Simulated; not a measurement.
# Simulated STM of Nb(100)-(2x1)-P, hollow site, part 2 of 2

What would an STM show on Nb(100)-(2x1)-P, hollow site at several biases?

Plane-wave DFT, PBE-D3(BJ), built-in PAW (the session's first sound run).

So far, work function, upper face (eV): step 2 (relaxation) 4.43.

### 3. Band densities for the images (continued)

Band density in the ca plane at fractional y = 0.500, with atoms of Nb and P within 0.2 Å of it.

Values in Å⁻³, 10 rows by 16 columns, each cell a mean:
```
0.05 0.10 0.09 0.10 0.09 0.11 0.11 0.12 0.05 0.01 0.00 0.00 0.00 0.00 0.00 0.00
0.05 0.10 0.25 0.21 0.08 0.25 0.30 0.13 0.06 0.01 0.00 0.00 0.00 0.00 0.00 0.00
0.04 0.09 0.32 0.24 0.07 0.28 0.37 0.12 0.06 0.01 0.00 0.00 0.00 0.00 0.00 0.00
0.05 0.10 0.18 0.17 0.09 0.20 0.22 0.13 0.06 0.01 0.00 0.00 0.00 0.00 0.00 0.00
0.05 0.09 0.08 0.09 0.09 0.10 0.10 0.11 0.05 0.02 0.00 0.00 0.00 0.00 0.00 0.00
0.05 0.09 0.09 0.10 0.10 0.11 0.11 0.07 0.05 0.03 0.00 0.00 0.00 0.00 0.00 0.00
0.05 0.10 0.26 0.21 0.11 0.24 0.24 0.07 0.08 0.07 0.01 0.00 0.00 0.00 0.00 0.00
0.04 0.09 0.33 0.24 0.10 0.26 0.29 0.06 0.05 0.08 0.01 0.00 0.00 0.00 0.00 0.00
0.05 0.10 0.19 0.17 0.11 0.19 0.19 0.07 0.07 0.06 0.01 0.00 0.00 0.00 0.00 0.00
0.05 0.09 0.08 0.09 0.09 0.10 0.10 0.08 0.05 0.02 0.00 0.00 0.00 0.00 0.00 0.00
```
Columns run along c (16.0 Å, from fractional 0.30 to 0.94 of the cell), rows up along a (6.6 Å). Atoms in or near the plane, at fractional coordinates: Nb at (0.40, 0.25), Nb at (0.40, 0.75), Nb at (0.53, 0.25), Nb at (0.54, 0.75), P at (0.64, 0.25).

By hand: a state at energy E under a flat barrier decays with κ = 0.512 √(barrier in eV) Å⁻¹. For the window at +0.3 V the mean barrier is 4.45 − (+0.15) = 4.30 eV, so κ = 1.06 Å⁻¹ for states at the zone centre; the fit gives 1.13 Å⁻¹. It is larger, as for states with momentum along the surface, which decay faster.

Over the biases and setpoints the corrugation runs from 0.082 to 0.51 Å.

### 4. A changed input

A run with a changed input: it repeats the earlier run that gave the images with kpoints.mp_grid.grid from [10, 18, 1] to [3, 5, 1]; its output block differs too.

input.yaml

```yaml
crystal:
  lattice:
    - [6.6, 0.0, 0.0]
    - [0.0, 3.3, 0.0]
    - [0.0, 0.0, 25.0808321985]
  atoms:
    - { symbol: Nb, position: [0.0, 0.0, 0.3389042251] }
    - { symbol: Nb, position: [0.5, 0.0, 0.3389042251] }
    - { symbol: Nb, position: [0.25, 0.5, 0.4046915158] }
    - { symbol: Nb, position: [0.75, 0.5, 0.4046915158] }
    - { symbol: Nb, position: [-0.0012465113, 0.0, 0.4693652131] }
    - { symbol: Nb, position: [0.5012465113, 0.0, 0.4693652131] }
    - { symbol: Nb, position: [0.25, 0.5, 0.5328184949] }
    - { symbol: Nb, position: [0.75, 0.5, 0.5364837804] }
    - { symbol: Nb, position: [-0.0001819054, 0.0, 0.5989104252] }
    - { symbol: Nb, position: [0.5001819054, 0.0, 0.5989104252] }
    - { symbol: P, position: [0.25, 0.5, 0.6374032669] }
kpoints:
  mp_grid: { grid: [3, 5, 1] }
hamiltonian:
  xc: pbe
  dispersion: d3bj
scf:
  occupations: { method: fermi_dirac, width: 0.05 }
  convergence: { dr2_threshold: 1.0e-09 }
  n_extra_bands: 23
efield:
  axis: 3
  dipole_correction: true
  ramp_position: 0.97
  ramp_width: 0.06
output:
  band_densities: [{ e_range: [-1.0, 0] }, { e_range: [0, 1.0] }]
  write_potential: true
  write_density: true
  volumetric_format: npy
```

Launch:

```sh
$ dft run input.yaml --threads 4 --pin off --max-ram 6144MiB --backend cpu --events-out ev --progress --plain --runs-dir out
```

Wall time 23 s (4 threads of Arm Neoverse N1, shared host); peak memory 1.3 GiB.

```tsv
quantity	this run	earlier run	difference
work function, upper face (eV)	4.443	4.449	-0.0062
work function, lower face (eV)	3.703	3.741	-0.038
dipole along the normal (e·Å)	-0.08910	-0.08523	-0.0039
decay constant at -1 V (Å⁻¹)	1.210	1.218	-0.0080
corrugation at -1 V, setpoint from 3 Å (Å)	0.3475	0.3351	0.012
decay constant at +1 V (Å⁻¹)	1.053	1.061	-0.0075
corrugation at +1 V, setpoint from 3 Å (Å)	0.2452	0.2604	-0.015
```

What moves beyond 0.01 in its unit (for the dipole 0.5 % and 5e-5 e·Å, for corrugations under 0.1 Å a tenth of their size): dipole along the normal (-0.00387 e·Å), work function, lower face (-0.0383 eV), corrugation at +1 V, setpoint from 3 Å (-0.0152 Å) and corrugation at -1 V, setpoint from 3 Å (+0.0124 Å).

The change shows in the results, which are not taken further.

### 5. A changed input

An input spoilt on purpose, to show how the run answers: it repeats the earlier run that gave the images with scf.mixing to algorithm: broyden, beta: 1.0, ndim: 1, preconditioner: none, and scf.max_iter set to 80; its output block differs too.

Changes to input.yaml since step 4:

```diff
@@ -18,3 +18,3 @@
 kpoints:
-  mp_grid: { grid: [3, 5, 1] }
+  mp_grid: { grid: [10, 18, 1] }
 hamiltonian:
@@ -26,2 +26,4 @@
   n_extra_bands: 23
+  mixing: { algorithm: broyden, beta: 1.0, ndim: 1, preconditioner: none }
+  max_iter: 80
 efield:
```

Run time: 10 min. Hardware: 4 threads; peak memory 2.5 GiB.

Residual by cycle:

cycle, log10 residual and a bar from the least value:
```
        1        0.8 
        2        4.3 ############################
        3        3.0 ##################
        4        4.5 ##############################
        5        4.3 ############################
```

The run was cut off at its time limit.

After 5 cycles the residual stands at 17788.

The fault put into the input: mixing far too strong.

### 6. What came out

```
work function                                                         : 4.45 eV
filled states, sample bias -0.3 V, setpoint the mean density at 3 Å   : corrugation 0.51 Å, highest over P
filled states, sample bias -0.3 V, setpoint the mean density at 4.5 Å : corrugation 0.20 Å, highest over P
filled states, sample bias -1 V, setpoint the mean density at 3 Å     : corrugation 0.34 Å, highest over P
filled states, sample bias -1 V, setpoint the mean density at 4.5 Å   : corrugation 0.14 Å, highest 1.6 Å off the nearest upper atom (P)
filled states, sample bias -2 V, setpoint the mean density at 3 Å     : corrugation 0.31 Å, highest over P
filled states, sample bias -2 V, setpoint the mean density at 4.5 Å   : corrugation 0.11 Å, highest over P
empty states, sample bias +0.3 V, setpoint the mean density at 3 Å    : corrugation 0.44 Å, highest over P
empty states, sample bias +0.3 V, setpoint the mean density at 4.5 Å  : corrugation 0.29 Å, highest over P
empty states, sample bias +1 V, setpoint the mean density at 3 Å      : corrugation 0.26 Å, highest over P
empty states, sample bias +1 V, setpoint the mean density at 4.5 Å    : corrugation 0.11 Å, highest 1.6 Å off the nearest upper atom (Nb)
empty states, sample bias +2 V, setpoint the mean density at 3 Å      : corrugation 0.23 Å, highest over Nb
empty states, sample bias +2 V, setpoint the mean density at 4.5 Å    : corrugation 0.082 Å, highest over Nb
```

The bright spots lie over P or, by bias and height, over a site between the upper atoms in the filled states and over P or, by bias and height, over a site between the upper atoms or, by bias and height, over Nb in the empty states, with corrugations from 0.082 to 0.51 Å. Between 3 and 5 Å the density falls as exp(−2κz) with κ from 1.03 to 1.25 Å⁻¹, so the current drops by a factor of 7.8 to 12 per ångström. The Tersoff-Hamann model takes an s-wave tip and leaves out forces between tip and sample. The in-plane cell was held at the value typed in, not relaxed. Spin-orbit coupling is left out.

[Logs are printed without paths, hosts, clocks, repeated set-up lines and the standing remarks that a program may print on its own settings, such as how far it seeks lower states.]

[Hosts, paths, dates, database ids (printed as entryN), source tags and the programs' standing remarks are cut or masked in the printed files.]
